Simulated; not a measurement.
# Sr on Pd(100): change of the work function, part 2 of 5

How does Sr on the top site change the work function of Pd(100) as the layer fills?

Plane-wave DFT, PBE, built-in PAW.

So far, work function, upper face (eV): step 2 (the clean slab) 5.10.

**3. The covered slab, k-mesh 4×4×1, coverage 0.111 ML**

System of this step: Sr/Pd(100). The cell holds 37 atoms: 36 Pd and 1 Sr. Its edges and angles: a = 8.252 Å, b = 8.252 Å, c = 27.439 Å, α = 90.0°, β = 90.0°, γ = 90.0°. Vacuum lies along c.

The clean slab as it ended is repeated in the plane and the adsorbate is set on one face; the cell's size fixes the coverage, and the k-mesh shrinks with it to keep the sampling density about even. Adsorbate and upper layers relax, since the dipole depends on the height.

Input file input.yaml:

```yaml
crystal:
  lattice:
    - [8.2519361364, 0.0, 0.0]
    - [0.0, 8.2519361364, 0.0]
    - [0.0, 0.0, 27.4392539683]
  atoms:
    - { symbol: Pd, position: [0.1666666667, 0.1666666667, 0.3279972557] }
    - { symbol: Pd, position: [0.0, 0.0, 0.398881107] }
    - { symbol: Pd, position: [0.1666666667, 0.1666666667, 0.4719501353] }
    - { symbol: Pd, position: [0.0, 0.0, 0.544193147] }
    - { symbol: Pd, position: [0.1666666667, 0.5, 0.3279972557] }
    - { symbol: Pd, position: [0.0, 0.3333333333, 0.398881107] }
    - { symbol: Pd, position: [0.1666666667, 0.5, 0.4719501353] }
    - { symbol: Pd, position: [0.0, 0.3333333333, 0.544193147] }
    - { symbol: Pd, position: [0.1666666667, 0.8333333333, 0.3279972557] }
    - { symbol: Pd, position: [0.0, 0.6666666667, 0.398881107] }
    - { symbol: Pd, position: [0.1666666667, 0.8333333333, 0.4719501353] }
    - { symbol: Pd, position: [0.0, 0.6666666667, 0.544193147] }
    - { symbol: Pd, position: [0.5, 0.1666666667, 0.3279972557] }
    - { symbol: Pd, position: [0.3333333333, 0.0, 0.398881107] }
    - { symbol: Pd, position: [0.5, 0.1666666667, 0.4719501353] }
    - { symbol: Pd, position: [0.3333333333, 0.0, 0.544193147] }
    - { symbol: Pd, position: [0.5, 0.5, 0.3279972557] }
    - { symbol: Pd, position: [0.3333333333, 0.3333333333, 0.398881107] }
    - { symbol: Pd, position: [0.5, 0.5, 0.4719501353] }
    - { symbol: Pd, position: [0.3333333333, 0.3333333333, 0.544193147] }
    - { symbol: Pd, position: [0.5, 0.8333333333, 0.3279972557] }
    - { symbol: Pd, position: [0.3333333333, 0.6666666667, 0.398881107] }
    - { symbol: Pd, position: [0.5, 0.8333333333, 0.4719501353] }
    - { symbol: Pd, position: [0.3333333333, 0.6666666667, 0.544193147] }
    - { symbol: Pd, position: [0.8333333333, 0.1666666667, 0.3279972557] }
    - { symbol: Pd, position: [0.6666666667, 0.0, 0.398881107] }
    - { symbol: Pd, position: [0.8333333333, 0.1666666667, 0.4719501353] }
    - { symbol: Pd, position: [0.6666666667, 0.0, 0.544193147] }
    - { symbol: Pd, position: [0.8333333333, 0.5, 0.3279972557] }
    - { symbol: Pd, position: [0.6666666667, 0.3333333333, 0.398881107] }
    - { symbol: Pd, position: [0.8333333333, 0.5, 0.4719501353] }
    - { symbol: Pd, position: [0.6666666667, 0.3333333333, 0.544193147] }
    - { symbol: Pd, position: [0.8333333333, 0.8333333333, 0.3279972557] }
    - { symbol: Pd, position: [0.6666666667, 0.6666666667, 0.398881107] }
    - { symbol: Pd, position: [0.8333333333, 0.8333333333, 0.4719501353] }
    - { symbol: Pd, position: [0.6666666667, 0.6666666667, 0.544193147] }
    - { symbol: Sr, position: [0.0, 0.0, 0.6720027443] }
kpoints:
  mp_grid: { grid: [4, 4, 1] }
hamiltonian:
  xc: pbe
scf:
  occupations: { method: fermi_dirac, width: 0.1 }
  convergence: { dr2_threshold: 1.0e-08 }
efield:
  axis: 3
  dipole_correction: true
  ramp_position: 0.97
  ramp_width: 0.06
relax:
  f_tol: 0.02
  max_steps: 60
  constraints:
    - { sites: [0, 1, 4, 5, 8, 9, 12, 13, 16, 17, 20, 21, 24, 25, 28, 29, 32, 33] }
output:
  bader: true
  write_potential: true
  write_density: true
  volumetric_format: npy
```

Launch:

```bash
dft run input.yaml --threads 4 --pin off --max-ram 12288MiB --backend cpu --events-out ev --progress --plain --runs-dir out
```

Numbers of over 12 decimals in the logs are rounded to 6 here.

What it wrote:

```text
[...]
Crystal: 37 atoms, lattice volume = 1868.461 Å³
Basis set: ecut = 420 eV, 36547 PW (Γ), exchange–correlation on 120×120×384 points (8 copies of the dense FFT grid, shifted against one another)
Bands: 395, of which v1, the nominal top of the filled ones, is band 329 counted from 1 (328 counted from 0)
Symmetry: 8 space group operations
[...]
k-points: 6 of 16
[...]
SCF iter   1: F=—  HF=-254555.760529 eV  |F-HF|=—  |Δ(HF+E_count)|=         —  Δρ=8.53e-3  dr2=1.22e1  ethr=1.77e-3  p=1.050 e·Å  D=1.02e-1 V/Å  ΔV_dip=-2.79 eV  dr2_dipole=4.51e-1  V_vac-E_F(+/−)=2.00/4.79 eV  ⟨swp⟩=7.7  Hψ=10495  notcnv=0  defer=91
[...]
SCF iter  13: F=-254555.257166 eV  HF=-254555.257166 eV  |F-HF|=1.31e-8  |Δ(HF+E_count)|=   5.21e-8  Δρ=4.69e-7  dr2=8.79e-9  ethr=1.52e-12  p=0.865 e·Å  D=8.38e-2 V/Å  ΔV_dip=-2.30 eV  dr2_dipole=2.26e-10  V_vac-E_F(+/−)=2.80/5.10 eV  ⟨swp⟩=7.8  Hψ=17077  notcnv=0
SCF 1 converged in 13 iterations: F = -254555.257166 eV  dr2 = 8.79e-9
[...]
relax step   1: F+E_penalty+E_count = -254555.25716574 eV  Δ(F+E_penalty+E_count) = +0.000e0 eV  max|allowed force component| = 1.548e0 eV/Å  Δτ_max = 0.0000 Å  (13 SCF iters, accepted)
[...]
SCF iter  11: F=-254555.573967 eV  HF=-254555.573967 eV  |F-HF|=6.55e-9  |Δ(HF+E_count)|=   2.34e-8  Δρ=4.21e-7  dr2=5.95e-9  ethr=1.52e-12  p=0.904 e·Å  D=8.76e-2 V/Å  ΔV_dip=-2.40 eV  dr2_dipole=1.60e-11  V_vac-E_F(+/−)=2.70/5.10 eV  ⟨swp⟩=9.3  Hψ=15722  notcnv=0
SCF 2 converged in 11 iterations: F = -254555.573967 eV  dr2 = 5.95e-9
relax step   2: F+E_penalty+E_count = -254555.57396709 eV  Δ(F+E_penalty+E_count) = -3.168e-1 eV  max|allowed force component| = 1.716e0 eV/Å  Δτ_max = 0.1948 Å  (11 SCF iters, accepted)
SCF iter   1: F=—  HF=-254555.923481 eV  |F-HF|=—  |Δ(HF+E_count)|=         —  Δρ=1.36e-3  dr2=9.09e-2  ethr=1.80e-4  p=0.904 e·Å  D=8.76e-2 V/Å  ΔV_dip=-2.40 eV  dr2_dipole=1.40e-3  V_vac-E_F(+/−)=2.70/5.10 eV  ⟨swp⟩=12.3  Hψ=8703  notcnv=0  defer=102
[...]
SCF iter  12: F=-254555.911775 eV  HF=-254555.911775 eV  |F-HF|=9.60e-10  |Δ(HF+E_count)|=   1.34e-8  Δρ=2.60e-7  dr2=3.37e-9  ethr=1.52e-12  p=0.948 e·Å  D=9.18e-2 V/Å  ΔV_dip=-2.52 eV  dr2_dipole=7.22e-11  V_vac-E_F(+/−)=2.58/5.10 eV  ⟨swp⟩=8.0  Hψ=13552  notcnv=0
SCF 3 converged in 12 iterations: F = -254555.911775 eV  dr2 = 3.37e-9
relax step   3: F+E_penalty+E_count = -254555.91177475 eV  Δ(F+E_penalty+E_count) = -3.378e-1 eV  max|allowed force component| = 1.819e0 eV/Å  Δτ_max = 0.1947 Å  (12 SCF iters, accepted)
[...]
relax step   4: F+E_penalty+E_count = -254556.30520391 eV  Δ(F+E_penalty+E_count) = -3.934e-1 eV  max|allowed force component| = 1.735e0 eV/Å  Δτ_max = 0.1969 Å  (12 SCF iters, accepted)
[...]
relax step   5: F+E_penalty+E_count = -254556.62485708 eV  Δ(F+E_penalty+E_count) = -3.197e-1 eV  max|allowed force component| = 1.227e0 eV/Å  Δτ_max = 0.1962 Å  (12 SCF iters, accepted)
[...]
relax step   6: F+E_penalty+E_count = -254556.79819242 eV  Δ(F+E_penalty+E_count) = -1.733e-1 eV  max|allowed force component| = 5.434e-1 eV/Å  Δτ_max = 0.1949 Å  (12 SCF iters, accepted)
[...]
relax step   7: F+E_penalty+E_count = -254556.90795733 eV  Δ(F+E_penalty+E_count) = -1.098e-1 eV  max|allowed force component| = 1.360e-1 eV/Å  Δτ_max = 0.1957 Å  (13 SCF iters, accepted)
[...]
relax step   8: F+E_penalty+E_count = -254556.91818793 eV  Δ(F+E_penalty+E_count) = -1.023e-2 eV  max|allowed force component| = 1.088e-1 eV/Å  Δτ_max = 0.0643 Å  (12 SCF iters, accepted)
[...]
relax step   9: F+E_penalty+E_count = -254556.91968601 eV  Δ(F+E_penalty+E_count) = -1.498e-3 eV  max|allowed force component| = 4.184e-2 eV/Å  Δτ_max = 0.0152 Å  (10 SCF iters, accepted)
SCF iter   1: F=—  HF=-254556.919071 eV  |F-HF|=—  |Δ(HF+E_count)|=         —  Δρ=8.69e-5  dr2=4.59e-4  ethr=8.04e-7  p=0.949 e·Å  D=9.19e-2 V/Å  ΔV_dip=-2.52 eV  dr2_dipole=1.39e-4  V_vac-E_F(+/−)=2.58/5.10 eV  ⟨swp⟩=5.0  Hψ=5208  notcnv=0  defer=47
[...]
SCF iter   8: F=-254556.919819 eV  HF=-254556.919819 eV  |F-HF|=9.92e-9  |Δ(HF+E_count)|=   2.14e-8  Δρ=3.02e-7  dr2=3.70e-9  ethr=1.52e-12  p=0.947 e·Å  D=9.17e-2 V/Å  ΔV_dip=-2.52 eV  dr2_dipole=1.01e-10  V_vac-E_F(+/−)=2.58/5.10 eV  ⟨swp⟩=9.0  Hψ=15613  notcnv=0
SCF 10 converged in 8 iterations: F = -254556.919819 eV  dr2 = 3.70e-9
relax step  10: F+E_penalty+E_count = -254556.91981878 eV  Δ(F+E_penalty+E_count) = -1.328e-4 eV  max|allowed force component| = 1.595e-3 eV/Å  Δτ_max = 0.0041 Å  (8 SCF iters, accepted)
NSCF: frozen V_eff on 6 k-points
[...]
WARN: The output density's exchange-correlation potential varies sharply where the density is thin. Do not read a vacuum level from v_tot or v_xc, or from such a field of the output density. On a cell that repeats whose density bears no net charge and no dipole along the vacuum's axis use v_es (v_loc + v_h of the components); under efield.dipole_correction with no amplitude use v_es + v_field, which holds any externa [...]
SCF converged after 8 iterations
Free energy (F): -254556.919819 eV
[...]
Internal energy: -254554.635598 eV  (E = F + TS)
E sigma→0 (E₀):  -254555.777708 eV
Entropy (-TS):   -2.284221 eV (-61.736 meV/atom)
Fermi energy:    3.139151 eV
Dipole field:    D = 0.091683 V/Å  (p = 0.946701 e·Å, saw-weighted, corrected)
Work function:   Φ+ = 2.5840 eV   Φ− = 5.0997 eV
[...]
--- Forces (eV/Å), atoms counted from 1 ---
  atom   1  Pd     0.00297425     0.00297425    -0.18319345
  atom   2  Pd     0.00000000     0.00000000     0.30024762
  atom   3  Pd     0.00023635     0.00023635    -0.00006655
  atom   4  Pd     0.00000000     0.00000000    -0.00073642
  atom   5  Pd    -0.01107483     0.00000000    -0.18370051
  atom   6  Pd     0.00000000     0.08203485     0.17632107
  atom   7  Pd     0.00019284     0.00000000     0.00037312
  atom   8  Pd     0.00000000    -0.00013266    -0.00030825
  atom   9  Pd     0.00297425    -0.00297425    -0.18319345
  atom  10  Pd     0.00000000    -0.08203485     0.17632107
  atom  11  Pd     0.00023635    -0.00023635    -0.00006655
  atom  12  Pd     0.00000000     0.00013266    -0.00030825
  atom  13  Pd     0.00000000    -0.01107483    -0.18370051
  atom  14  Pd     0.08203485     0.00000000     0.17632107
  atom  15  Pd     0.00000000     0.00019284     0.00037312
  atom  16  Pd    -0.00013266     0.00000000    -0.00030825
  atom  17  Pd     0.00000000     0.00000000    -0.16058522
  atom  18  Pd     0.08932675     0.08932675     0.15528916
  atom  19  Pd    -0.00000000     0.00000000    -0.00010906
  atom  20  Pd    -0.00044170    -0.00044170     0.00018412
  atom  21  Pd     0.00000000     0.01107483    -0.18370051
  atom  22  Pd     0.08932675    -0.08932675     0.15528916
  atom  23  Pd     0.00000000    -0.00019284     0.00037312
  atom  24  Pd    -0.00044170     0.00044170     0.00018412
  atom  25  Pd    -0.00297425     0.00297425    -0.18319345
  atom  26  Pd    -0.08203485     0.00000000     0.17632107
  atom  27  Pd    -0.00023635     0.00023635    -0.00006655
  atom  28  Pd     0.00013266     0.00000000    -0.00030825
  atom  29  Pd     0.01107483     0.00000000    -0.18370051
  atom  30  Pd    -0.08932675     0.08932675     0.15528916
  atom  31  Pd    -0.00019284     0.00000000     0.00037312
  atom  32  Pd     0.00044170    -0.00044170     0.00018412
  atom  33  Pd    -0.00297425    -0.00297425    -0.18319345
  atom  34  Pd    -0.08932675    -0.08932675     0.15528916
  atom  35  Pd    -0.00023635    -0.00023635    -0.00006655
  atom  36  Pd     0.00044170     0.00044170     0.00018412
  atom  37  Sr    -0.00000000     0.00000000     0.00159547
  max |Σ_I F_I| component: 7.18e-6 eV/Å
--- Band table (eV; the first three rows and the last of 6) ---
  k-point 0: bands = [... 325 lower, 2.9946, 2.9979, 3.0458, 3.0828, 3.0828, 3.0867, 3.0894, 3.0903, ... 62 higher]
  k-point 1: bands = [... 325 lower, 3.0237, 3.0459, 3.0492, 3.0594, 3.0700, 3.1058, 3.1705, 3.1746, ... 62 higher]
  k-point 2: bands = [... 325 lower, 3.0181, 3.0326, 3.0787, 3.0847, 3.1056, 3.1266, 3.1273, 3.1801, ... 62 higher]
  k-point 5: bands = [... 325 lower, 3.0986, 3.0986, 3.1227, 3.1461, 3.1562, 3.1562, 3.1588, 3.4889, ... 62 higher]
--- Relaxed structure (10 steps of the walk, 10 accepted, 0 SCFs on fresh bases) ---
  F+E_penalty+E_count = -254556.91981878 eV   max|allowed force component| = 1.595e-3 eV/Å
  atoms:
    - { symbol: Pd, position: [0.1666666667, 0.1666666667, 0.3279972557] }
    - { symbol: Pd, position: [0.0, 0.0, 0.398881107] }
    - { symbol: Pd, position: [0.170683, 0.170683, 0.471122] }
    - { symbol: Pd, position: [0, 0.0, 0.535318] }
    - { symbol: Pd, position: [0.1666666667, 0.5, 0.3279972557] }
    - { symbol: Pd, position: [0.0, 0.3333333333, 0.398881107] }
    - { symbol: Pd, position: [0.166183, 0.5, 0.473156] }
    - { symbol: Pd, position: [0, 0.331181, 0.546670] }
    - { symbol: Pd, position: [0.1666666667, 0.8333333333, 0.3279972557] }
    - { symbol: Pd, position: [0.0, 0.6666666667, 0.398881107] }
    - { symbol: Pd, position: [0.170683, 0.829317, 0.471122] }
    - { symbol: Pd, position: [0, 0.668819, 0.546670] }
    - { symbol: Pd, position: [0.5, 0.1666666667, 0.3279972557] }
    - { symbol: Pd, position: [0.3333333333, 0.0, 0.398881107] }
    - { symbol: Pd, position: [0.5, 0.166183, 0.473156] }
    - { symbol: Pd, position: [0.331181, 0, 0.546670] }
    - { symbol: Pd, position: [0.5, 0.5, 0.3279972557] }
    - { symbol: Pd, position: [0.3333333333, 0.3333333333, 0.398881107] }
    - { symbol: Pd, position: [0.5, 0.5, 0.473078] }
    - { symbol: Pd, position: [0.332720, 0.332720, 0.545966] }
    - { symbol: Pd, position: [0.5, 0.8333333333, 0.3279972557] }
    - { symbol: Pd, position: [0.3333333333, 0.6666666667, 0.398881107] }
    - { symbol: Pd, position: [0.5, 0.833817, 0.473156] }
    - { symbol: Pd, position: [0.332720, 0.667280, 0.545966] }
    - { symbol: Pd, position: [0.8333333333, 0.1666666667, 0.3279972557] }
    - { symbol: Pd, position: [0.6666666667, 0.0, 0.398881107] }
    - { symbol: Pd, position: [0.829317, 0.170683, 0.471122] }
    - { symbol: Pd, position: [0.668819, 0, 0.546670] }
    - { symbol: Pd, position: [0.8333333333, 0.5, 0.3279972557] }
    - { symbol: Pd, position: [0.6666666667, 0.3333333333, 0.398881107] }
    - { symbol: Pd, position: [0.833817, 0.5, 0.473156] }
    - { symbol: Pd, position: [0.667280, 0.332720, 0.545966] }
    - { symbol: Pd, position: [0.8333333333, 0.8333333333, 0.3279972557] }
    - { symbol: Pd, position: [0.6666666667, 0.6666666667, 0.398881107] }
    - { symbol: Pd, position: [0.829317, 0.829317, 0.471122] }
    - { symbol: Pd, position: [0.667280, 0.667280, 0.545966] }
    - { symbol: Sr, position: [0, 0.0, 0.627428] }
--- Bader charges: 37 sites ---
  site symbol  charge [e]  shift [e]
     0     Pd     -0.0265     0.0000
     1     Pd      0.0305     0.0000
     2     Pd      0.0113     0.0000
     3     Pd     -0.2958     0.0001
     4     Pd     -0.0270     0.0000
     5     Pd      0.0294     0.0000
     6     Pd      0.0175     0.0000
     7     Pd     -0.1928     0.0000
     8     Pd     -0.0265     0.0000
     9     Pd      0.0294     0.0000
    10     Pd      0.0113     0.0000
    11     Pd     -0.1928     0.0000
    12     Pd     -0.0270     0.0000
    13     Pd      0.0294     0.0000
    14     Pd      0.0175     0.0000
    15     Pd     -0.1928     0.0000
    16     Pd     -0.0270     0.0000
    17     Pd      0.0273     0.0000
    18     Pd      0.0201     0.0000
    19     Pd     -0.0830     0.0000
    20     Pd     -0.0270     0.0000
    21     Pd      0.0273     0.0000
    22     Pd      0.0175     0.0000
    23     Pd     -0.0830     0.0000
    24     Pd     -0.0265     0.0000
    25     Pd      0.0294     0.0000
    26     Pd      0.0113     0.0000
    27     Pd     -0.1928     0.0000
    28     Pd     -0.0270     0.0000
    29     Pd      0.0273     0.0000
    30     Pd      0.0175     0.0000
    31     Pd     -0.0830     0.0000
    32     Pd     -0.0265     0.0000
    33     Pd      0.0273     0.0000
    34     Pd      0.0113     0.0000
    35     Pd     -0.0830     0.0000
    36     Sr      1.2477     0.0000
  estimated error of the sums over rays = 3.1e-4 e
```

Run time: 22 min. Hardware: 4 threads of Intel Xeon Platinum 8375C at 2.90GHz (Ice Lake), shared host; peak memory 9.4 GiB.

Relaxation path:

```
step  energy less that of the first step (eV)  largest force component (eV/Å)
   1                                   0.0000                          1.5484
   2                                  -0.3168                          1.7164
   3                                  -0.6546                          1.8191
   4                                  -1.0480                          1.7347
   5                                  -1.3677                          1.2271
   6                                  -1.5410                          0.5434
   7                                  -1.6508                          0.1360
   8                                  -1.6610                          0.1088
   9                                  -1.6625                          0.0418
  10                                  -1.6627                          0.0016
```

Forces are held to the 8 operations that the run works with; a distortion that breaks them can't arise in this run.

The atoms that moved most (Å):

```
atom      dx      dy      dz  length
Sr37   0.000   0.000  -1.223   1.223
 Pd4   0.000   0.000  -0.244   0.244
Pd16  -0.018   0.000   0.068   0.070
 Pd8   0.000  -0.018   0.068   0.070
Pd28   0.018   0.000   0.068   0.070
Pd12   0.000   0.018   0.068   0.070
 Pd3   0.033   0.033  -0.023   0.052
Pd27  -0.033   0.033  -0.023   0.052
```

The relaxed structure:

```xyz
37
Lattice="8.2519 0.0000 0.0000 0.0000 8.2519 0.0000 0.0000 0.0000 27.4393" Properties=species:S:1:pos:R:3
Pd    1.3753    1.3753    9.0000
Pd    0.0000    0.0000   10.9450
Pd    1.4085    1.4085   12.9272
Pd    0.0000    0.0000   14.6887
Pd    1.3753    4.1260    9.0000
Pd    0.0000    2.7506   10.9450
Pd    1.3713    4.1260   12.9831
Pd    0.0000    2.7329   15.0002
Pd    1.3753    6.8766    9.0000
Pd    0.0000    5.5013   10.9450
Pd    1.4085    6.8435   12.9272
Pd    0.0000    5.5191   15.0002
Pd    4.1260    1.3753    9.0000
Pd    2.7506    0.0000   10.9450
Pd    4.1260    1.3713   12.9831
Pd    2.7329    0.0000   15.0002
Pd    4.1260    4.1260    9.0000
Pd    2.7506    2.7506   10.9450
Pd    4.1260    4.1260   12.9809
Pd    2.7456    2.7456   14.9809
Pd    4.1260    6.8766    9.0000
Pd    2.7506    5.5013   10.9450
Pd    4.1260    6.8806   12.9831
Pd    2.7456    5.5064   14.9809
Pd    6.8766    1.3753    9.0000
Pd    5.5013    0.0000   10.9450
Pd    6.8435    1.4085   12.9272
Pd    5.5191    0.0000   15.0002
Pd    6.8766    4.1260    9.0000
Pd    5.5013    2.7506   10.9450
Pd    6.8806    4.1260   12.9831
Pd    5.5064    2.7456   14.9809
Pd    6.8766    6.8766    9.0000
Pd    5.5013    5.5013   10.9450
Pd    6.8435    6.8435   12.9272
Pd    5.5064    5.5064   14.9809
Sr    0.0000    0.0000   17.2162
```

This step gave:

- energy at zero smearing: -254555.7777 eV
- work function, upper face: 2.584 eV
- work function, lower face: 5.100 eV
- dipole along the normal: 0.9467 e·Å
- step between the vacuum levels: -2.516 eV

Running mean over 1.945 Å of the planar mean; the ramp of the sawtooth is left out. Table of electron's electrostatic potential energy less the Fermi level by z:

```
z (Å)  electron's electrostatic potential energy less the Fermi level (eV)
    4                                                                 5.10
    5                                                                 5.10
    6                                                                 5.06
    7                                                                 4.54
    8                                                                -1.67
    9                                                                -8.08
   10                                                                -8.45
   11                                                                -8.46
   12                                                                -7.90
   13                                                                -8.43
   14                                                                -7.89
   15                                                                -7.93
   16                                                                -2.31
   17                                                                 1.21
   18                                                                 1.39
   19                                                                 2.43
   20                                                                 2.56
   21                                                                 2.58
   22                                                                 2.58
   23                                                                 2.58
   24                                                                 2.58
```

The relaxation took 10 steps and lowered the energy by 1.7 eV; the largest force on the free atoms ends at 0.0016 eV/Å.

The covered face has 2.58 eV, -2.52 eV against the clean one; the bare back face has moved by -0.00 eV, a measure of how thin the slab is.

(Part 2 of 5 ends here.)

[Logs are printed without paths, hosts, clocks, repeated set-up lines and the standing remarks that a program may print on its own settings, such as how far it seeks lower states.]

[Hosts, paths, dates, database ids (printed as entryN), source tags and the programs' standing remarks are cut or masked in the printed files.]

[Maps of the electrostatic potential energy from the program leave out the sawtooth potential of an applied field or a dipole correction, so their vacuum need not be flat; planar profiles and work functions include it.]
